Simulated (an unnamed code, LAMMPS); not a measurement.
# 42In2O3-58Na2O (mol %) with crystalline order left by the classical run (100 atoms) in motion, part 2 of 2

How do the atoms of 42In2O3-58Na2O (mol %) with crystalline order left by the classical run (100 atoms) move, and what local order do they keep?

unnamed code; Kohn-Sham DFT, PBEsol, PAW (set soft_2), plane waves.

The cell: 22 In, 30 Na and 48 O. The quench rate of 20 K/ps is orders of magnitude faster than experiment. The network of bonds at the start is that of the classical potential that made the cell. Sampling is at Γ alone, for a cell whose shortest periodic width is 11 Å.

So far. Step 4 (Dynamics started at 400 K): Over the second half of 104 fs the temperature averages 315 K with swings of 25 K r.m.s. The conserved energy stays within 0.020 meV/atom, peak to peak. From first frame to last Na has the largest mean square displacement, 0.12 Å² at the end; the farthest move is 0.85 Å. The mean temperature of 315 K lies well off the 400 K of the input: without a thermostat, part of the starting kinetic energy flows into potential energy (about half from a start near a minimum).

## (6) Single point at the last frame

The last frame is solved again with fuller output, to read the electronic structure of a thermally displaced geometry.

Contents of input.yaml:

```yaml
crystal:
  lattice:
    - [10.88246, 0.0, 0.0]
    - [0.0, 10.88246, 0.0]
    - [0.0, 0.0, 10.88246]
  atoms:
    - { symbol: In, position: [0.30171, 0.31657, 0.09323] }
    - { symbol: In, position: [0.66766, 0.47074, 0.59957] }
    - { symbol: In, position: [0.90281, 0.76812, 0.31221] }
    - { symbol: In, position: [0.36285, 0.38557, 0.78517] }
    - { symbol: In, position: [0.85456, 0.04085, 0.21966] }
    - { symbol: In, position: [0.0207, 0.24506, 0.53515] }
    - { symbol: In, position: [0.34981, 0.04641, 0.21216] }
    - { symbol: In, position: [0.22559, 0.53679, 0.28814] }
    - { symbol: In, position: [0.10396, 0.0533, 0.05889] }
    - { symbol: In, position: [0.39881, 0.77457, 0.31588] }
    - { symbol: In, position: [0.53264, 0.28285, 0.27089] }
    - { symbol: In, position: [0.11645, 0.72079, 0.49662] }
    - { symbol: In, position: [0.66669, 0.79488, 0.15102] }
    - { symbol: In, position: [0.71762, 0.50601, 0.29577] }
    - { symbol: In, position: [0.89899, 0.4238, 0.76183] }
    - { symbol: In, position: [0.80549, 0.04966, 0.88493] }
    - { symbol: In, position: [0.38809, 0.7114, 0.6298] }
    - { symbol: In, position: [0.58703, 0.00559, 0.38899] }
    - { symbol: In, position: [0.02149, 0.28881, 0.25023] }
    - { symbol: In, position: [0.19954, 0.16953, 0.72435] }
    - { symbol: In, position: [0.48702, 0.5538, 0.12758] }
    - { symbol: In, position: [0.24435, 0.89391, 0.84413] }
    - { symbol: Na, position: [0.61418, 0.30236, 0.91616] }
    - { symbol: Na, position: [0.63097, 0.72378, 0.45144] }
    - { symbol: Na, position: [0.17181, 0.46544, 0.57817] }
    - { symbol: Na, position: [0.94083, 0.83059, 0.01558] }
    - { symbol: Na, position: [0.97947, 0.55255, 0.11582] }
    - { symbol: Na, position: [0.95176, 0.51105, 0.44422] }
    - { symbol: Na, position: [0.91266, 0.69546, 0.82062] }
    - { symbol: Na, position: [0.52967, 0.97941, 0.68838] }
    - { symbol: Na, position: [0.66451, 0.79748, 0.8199] }
    - { symbol: Na, position: [0.18401, 0.80818, 0.15793] }
    - { symbol: Na, position: [0.13944, 0.63515, 0.77787] }
    - { symbol: Na, position: [0.83328, 0.98752, 0.50136] }
    - { symbol: Na, position: [0.02733, 0.30893, 0.93782] }
    - { symbol: Na, position: [0.0225, 0.94295, 0.67987] }
    - { symbol: Na, position: [0.08448, 0.99721, 0.35912] }
    - { symbol: Na, position: [0.38274, 0.66863, 0.92568] }
    - { symbol: Na, position: [0.76202, 0.54931, 0.98778] }
    - { symbol: Na, position: [0.56277, 0.58598, 0.80016] }
    - { symbol: Na, position: [0.85066, 0.7116, 0.59934] }
    - { symbol: Na, position: [0.26982, 0.24421, 0.39592] }
    - { symbol: Na, position: [0.70637, 0.19474, 0.70372] }
    - { symbol: Na, position: [0.48662, 0.22719, 0.5677] }
    - { symbol: Na, position: [0.41716, 0.48094, 0.46061] }
    - { symbol: Na, position: [0.29599, 0.99153, 0.5256] }
    - { symbol: Na, position: [0.78058, 0.27993, 0.1192] }
    - { symbol: Na, position: [0.18509, 0.56277, 0.99716] }
    - { symbol: Na, position: [0.48084, 0.90533, 0.97426] }
    - { symbol: Na, position: [0.76502, 0.25275, 0.42978] }
    - { symbol: Na, position: [0.59611, 0.06998, 0.09055] }
    - { symbol: Na, position: [0.40448, 0.11827, 0.91924] }
    - { symbol: O, position: [0.6777, 0.14696, 0.25156] }
    - { symbol: O, position: [0.3194, 0.56183, 0.74615] }
    - { symbol: O, position: [0.02011, 0.59493, 0.62486] }
    - { symbol: O, position: [0.30491, 0.29254, 0.60966] }
    - { symbol: O, position: [0.25676, 0.90902, 0.32534] }
    - { symbol: O, position: [0.82039, 0.25092, 0.89113] }
    - { symbol: O, position: [0.75442, 0.58305, 0.74998] }
    - { symbol: O, position: [0.97373, 0.84923, 0.47602] }
    - { symbol: O, position: [0.50837, 0.91796, 0.2142] }
    - { symbol: O, position: [0.29578, 0.63735, 0.4533] }
    - { symbol: O, position: [0.5391, 0.60795, 0.57451] }
    - { symbol: O, position: [0.97226, 0.51717, 0.91258] }
    - { symbol: O, position: [0.32799, 0.03145, 0.73383] }
    - { symbol: O, position: [0.43405, 0.14207, 0.37213] }
    - { symbol: O, position: [0.11299, 0.085, 0.55532] }
    - { symbol: O, position: [0.45526, 0.80306, 0.79289] }
    - { symbol: O, position: [0.55065, 0.36725, 0.72767] }
    - { symbol: O, position: [0.37187, 0.39926, 0.27477] }
    - { symbol: O, position: [0.87815, 0.41351, 0.25493] }
    - { symbol: O, position: [0.18848, 0.17562, 0.19527] }
    - { symbol: O, position: [0.16187, 0.74928, 0.9436] }
    - { symbol: O, position: [0.94587, 0.15309, 0.37235] }
    - { symbol: O, position: [0.83454, 0.69112, 0.13617] }
    - { symbol: O, position: [0.32301, 0.66012, 0.17631] }
    - { symbol: O, position: [0.14453, 0.43734, 0.1422] }
    - { symbol: O, position: [0.75443, 0.90299, 0.32919] }
    [... 16 atom lines left out ...]
    - { symbol: O, position: [0.61238, 0.39147, 0.42766] }
    - { symbol: O, position: [0.57651, 0.65804, 0.26927] }
    - { symbol: O, position: [0.10149, 0.0472, 0.8649] }
    - { symbol: O, position: [0.44851, 0.19026, 0.09876] }
    - { symbol: O, position: [0.79985, 0.63261, 0.40312] }
    - { symbol: O, position: [0.62673, 0.40677, 0.13976] }
kpoints:
  mp_grid: { grid: [1, 1, 1] }
hamiltonian:
  xc: pbesol
scf:
  occupations: { method: fermi_dirac, width: 0.05 }
output:
  forces: true
  stress: true
  populations: true
  dos:
    method: { smearing: { sigma: 0.15 } }
    de: 0.1
    projected: { site_lists: { In: [In], Na: [Na], O: [O] } }
  eigenvalues: true
  write_density: true
  write_potential: true
  volumetric_format: npy
```

Run with:

```console
$ dft run input.yaml --threads 4 --pin off --max-ram 8192MiB --backend cpu --events-out ev --progress --plain --runs-dir out
```

Run time: 28 s. Hardware: 4 threads of Intel Xeon 6975P-C (Granite Rapids), shared host; peak memory 2.1 GiB; 1.7 min of CPU time.

Read from the output:

```yaml
free_energy: -192777.0940 eV
free_energy_per_atom: -1927.7709 eV/atom
scf_cycles: 12
pressure: 1.051 GPa
r_m_s_force_component: 0.4743 eV/Å
longest_force: 1.615 eV/Å
fermi_energy: 7.458 eV
spacing_of_highest_filled_and_lowest_empty_level: 0.7865 eV
spilling_of_the_projection: 0.003648
```

Neighbours are counted within 3.09 Å (O-Na), 2.73 Å (O-In), the cutoffs taken from the dynamics.

Length of the force by element and coordination:

```
element  coordination  atoms  mean length of the force (eV/Å)  spread  least   most
     In           all     22                            0.900   0.270  0.607   1.62
     In             4      1                            0.624       0  0.624  0.624
     In             5      6                            0.810    0.16  0.610   1.02
     In             6     15                            0.954   0.293  0.607   1.62
     Na           all     30                            0.560   0.256  0.153   1.12
     Na             4      1                            0.547       0  0.547  0.547
     Na             5     18                            0.529   0.287  0.153   1.12
     Na             6      9                            0.592   0.208  0.270   1.08
     Na             7      2                            0.702  0.0991  0.603  0.801
      O           all     48                            0.825   0.288  0.221   1.61
      O             5     11                            0.788   0.284  0.343   1.23
      O             6     29                            0.813   0.265  0.221   1.36
      O             7      7                            0.958   0.358  0.487   1.61
      O             8      1                            0.643       0  0.643  0.643
```

Löwdin charges by element and coordination (they lack the spilled electrons, 0.031 e an atom on average):

```
element  coordination  atoms  mean charge (e)  spread   least    most
     In           all     22            0.965  0.0409   0.855    1.02
     In             4      1            0.855       0   0.855   0.855
     In             5      6            0.957  0.0272   0.928   0.994
     In             6     15            0.976  0.0346   0.885    1.02
     Na           all     30            0.783  0.0108   0.764   0.808
     Na             4      1            0.785       0   0.785   0.785
     Na             5     18            0.779  0.0109   0.764   0.808
     Na             6      9            0.787  0.0058   0.774   0.796
     Na             7      2            0.800  0.0068   0.793   0.807
      O           all     48           -0.868   0.076   -1.03  -0.755
      O             5     11           -0.829  0.0538  -0.901  -0.755
      O             6     29           -0.855   0.062   -1.03  -0.758
      O             7      7           -0.959  0.0632   -1.02  -0.822
      O             8      1            -1.03       0   -1.03   -1.03
```

States in the cell by windows of 1 eV, zero at the Fermi level; the larger projections on atomic orbitals stand beside the total:

```
from (eV)  to (eV)  total   O p  In p  In s   In d
      -14      -13  128.0   1.9   0.4   0.1  124.0
      -13      -12   87.5   1.2   0.6   0.2   79.8
      -12      -11    4.4   0.1   0.0   0.0    3.5
      -11       -7    0.0   0.0   0.0   0.0    0.0
       -7       -6    6.9   4.0   0.2   2.3    0.1
       -6       -5   25.5  15.2   1.4   7.0    0.3
       -5       -4   23.2  15.6   3.2   2.8    0.3
       -4       -3   43.6  33.9   6.0   1.0    0.5
       -3       -2   62.3  53.3   4.6   0.4    0.7
       -2       -1   88.7  82.5   1.7   0.2    1.2
       -1        0   37.9  36.2   0.3   0.1    0.4
        0        1    2.0   0.4   0.0   0.4    0.0
        1        2    0.0   0.0   0.0   0.0    0.0
        2        3    9.9   3.6   1.3   2.6    0.0
        3        4   16.3   5.3   2.4   5.5    0.0
        4        5   19.5   5.0   4.5   5.4    0.0
```

Between -26 and -14 eV lie 276 more states.

The stored curve holds about 784 of the 844 electrons; the rest, give or take the few that broadening carries across the Fermi level, lie in deeper levels below its range.

The levels nearest the highest filled one (over half full), pooled over k-points and spins:

```
level less the highest filled one (eV)  occupation
                                -0.273           2
                                -0.243           2
                                -0.222           2
                                -0.149           2
                               -0.0654           2
                                     0        2.00
                                 0.786       0.001
                                  2.64           0
                                  2.72           0
                                  3.01           0
                                   3.2           0
                                  3.23           0
```

Valence density in the ac plane at fractional y = 0.293, with atoms of In and Na and O within 0.2 Å of it. It is the smooth field of the valence electrons, not physical close to the nuclei.

Ten steps, logarithmic in the rise over the least value, from '_' (0 e/Å³) to '@' (15 e/Å³), each cell a mean:
```
%%%%**..__..::====--::..__________::++**==..__..::::::..__..==
@@@@##::__::==####++--..________..++@@@@%%--..::==++++--....++
****==..__::++####**--..__________==%%@@##::..--++****==::..--
....______..--++++==--::..________..----::__..::--====--..____
::::::..____..::::::::::::..__........________....::::....__..
++**++==::..........::::::......::--::..__________________..::
**%%##++::........::::::......::----::..__________________..--
++##**==::....::--====--..____..::::::..________..::::......--
--==--::..__..--**####++::..__......__________..--====::....::
====--..____..==**%%##++::..::::..____________..--====--::::--
****++::..__..::==++++--....::--::____________..::----::::--++
****==::..______..::....____....______________............::++
====--::::..__......________________........::++++--______..--
..::------::..--++==..____________..........==####==..______..
..::------::::==**++::________..............::++++::________..
----::::::....::--::..____..::--====--....________________..::
****++::..__________......::==**%%%%++--..______________..::++
@@@@##--..__________......::==##@@%%**--..____________..::==##
%%%%**--......__............--++##**==::..____________....--**
++++--::........::----::......::----::....__..==++==..__..::--
......____....--**##**==::..................==%%@@%%--____....
____________::==##%%%%++--::....____________--%%@@%%--____....
____________..--**##**==::....______________..--==--..________
::::..______..::--==--::..__________________________________..
```
Columns run along a (10.9 Å), rows up along c (10.9 Å). Atoms in or near the plane, at fractional coordinates: In at (0.53, 0.27), In at (0.02, 0.25), Na at (0.61, 0.92), Na at (0.03, 0.94), Na at (0.78, 0.12), O at (0.30, 0.61), O at (0.05, 0.71), O at (0.25, 0.90).

Electrostatic potential energy in the ac plane at fractional y = 0.293, with atoms of In and Na and O within 0.2 Å of it. With pseudopotentials it is smooth inside the atoms' cores, unlike the true potential.

Values in eV, 13 rows by 16 columns, each cell a mean:
```
-32  -9  10   1 -10   8  11  10   6 -18 -17   8   9   5  11  -1
 -8   3  11  -9 -24   5   8   9   7 -16 -14   9   1 -14  10   6
  7   8  11  10   7   1   1   9  11  10   9  10  11  11  10  11
-26 -21   9   8   8   6   6  10  11  11  10   8  10  11  10   9
 -4   1  10  10 -14 -15  10   9   9  11  10   9  10   6  11   8
-25  -8   9  11  -9 -11   9   2   3   9  10  10   9   4   8  -9
-21  -5   9  10   9  10  10   7   8  11  11   6  -1   7   8  -7
  6   7   8   4 -12   4  10   9   8  10  10  -1 -21   3   9   8
 -9   1   9   7   1   8   9  -3 -19 -10   7   8   7  10  10   1
-34 -21   7  11  10  10   8 -16 -34 -26   4  10  11  11   7 -21
-19  -6   9   8  -4  -3   7   3  -8  -1   9   6  -7   3   8  -6
  9  10  10  -3 -31 -30  -1  10  11  11  10  -2 -32 -11  10  10
  5   8  10   4 -15 -15   5  11  11   9   8   7   4   8  11   9
```
Columns run along a (10.9 Å; values clipped at the 3rd and 97th percentile), rows up along c (10.9 Å). Atoms in or near the plane, at fractional coordinates: In at (0.53, 0.27), In at (0.02, 0.25), Na at (0.61, 0.92), Na at (0.03, 0.94), Na at (0.78, 0.12), O at (0.30, 0.61), O at (0.05, 0.71), O at (0.25, 0.90).

Mean Löwdin charges: In +0.97, Na +0.78, O -0.87 e (they miss 0.36 % of the electrons, so they add up to more than the cell's charge).

A closer look about O81, which has 7 bonded neighbours where the commonest count for O is 6: 13 atoms, nearest first, numbered in the order of the input, with positions taken from that point.

```
atom      x      y      z  distance (Å)  bonds  Löwdin charge (e)     Fx     Fy  Fz (eV/Å)
 O81   0.00   0.00   0.00          0.00      7              -0.82  -0.15  -0.14       0.64
In21   0.95   1.00   1.59          2.11      6               0.99   0.30  -0.45      -0.63
 In1  -1.07  -1.58   1.22          2.26      6               1.02  -0.56   0.78      -0.73
 In4  -0.40  -0.83  -2.13          2.32      5               0.94   0.60   0.40      -0.67
Na38  -0.18   2.25  -0.60          2.34      6               0.79  -0.56   0.10      -0.20
Na48  -2.33   1.10   0.17          2.59      5               0.79   0.16  -0.44      -0.33
 O92  -1.57  -2.01  -0.89          2.71      5              -0.80  -0.15  -0.49       0.04
 O54  -0.87   1.09  -2.56          2.91      6              -0.91   0.04   0.39      -0.35
Na40   1.78   1.35  -1.97          2.98      7               0.79  -0.74  -0.28       0.12
Na23   2.33  -1.73  -0.71          2.99      6               0.77  -0.20  -0.12       0.14
 O80   1.96   2.33   0.15          3.04      7              -0.93   0.53   0.81       1.29
O100   2.47  -0.60   1.72          3.07      6              -0.82  -0.30   1.03       0.69
 O76  -0.83   2.16   2.12          3.14      6              -0.80   0.81  -0.11      -0.23
```

The column of bonds counts only the pairs O-Na within 3.09 Å, O-In within 2.73 Å; other neighbours, such as metal atoms beside each other in a compound, aren't counted, and periodic images can show an atom twice.

## (7) What came out

```json
{"mean temperature, second half": "315.4 K", "temperature swing, second half": "25.04 K", "mean pressure, second half": "2.616 GPa", "slope of the conserved energy against time, by least squares": "0.0361 meV/atom/ps", "free energy per atom": "-1927.7709 eV/atom", "pressure": "1.051 GPa", "r.m.s. force component": "0.4743 eV/Å", "gap (highest filled to lowest empty level)": "0.7865 eV", "wall time of the 3 DFT runs": "15 min"}
```

Over the second half of 104 fs the temperature averages 315 K with swings of 25 K r.m.s. The conserved energy stays within 0.020 meV/atom, peak to peak. The mean temperature of 315 K lies well off the 400 K of the input: without a thermostat, part of the starting kinetic energy flows into potential energy (about half from a start near a minimum). The count of bonds goes from 288 in the first frame to 286 in the last, by one set of cutoffs: 7 pairs passed out of them and 5 came within. The run spans 0.10 ps, too short for its means to be equilibrium values. Counting bonds as in the table, 68 % of In atoms have 6, 60 % of Na atoms have 5 and 60 % of O atoms have 6 bonded neighbours. The highest filled and lowest empty levels differ by 0.786 eV (at Γ alone); a semilocal functional tends to put such gaps too low. In a disordered cell it changes from sample to sample, and tail or defect levels can set it.

Caveats: The starting topology of bonds comes from the classical model; in DFT 7 of its 288 bonded pairs passed out of the cutoffs and 5 came within them. The stress is far from hydrostatic: its diagonal is 3.5, 0.8, -1.2 GPa, compression counted positive. The pressure of a single frame lacks the kinetic term, about 0.34 GPa here.

[Logs are printed without paths, hosts, clocks, repeated set-up lines and the standing remarks that a program may print on its own settings, such as how far it seeks lower states.]

[Hosts, paths, dates, database ids (printed as entryN), source tags and the programs' standing remarks are cut or masked in the printed files.]
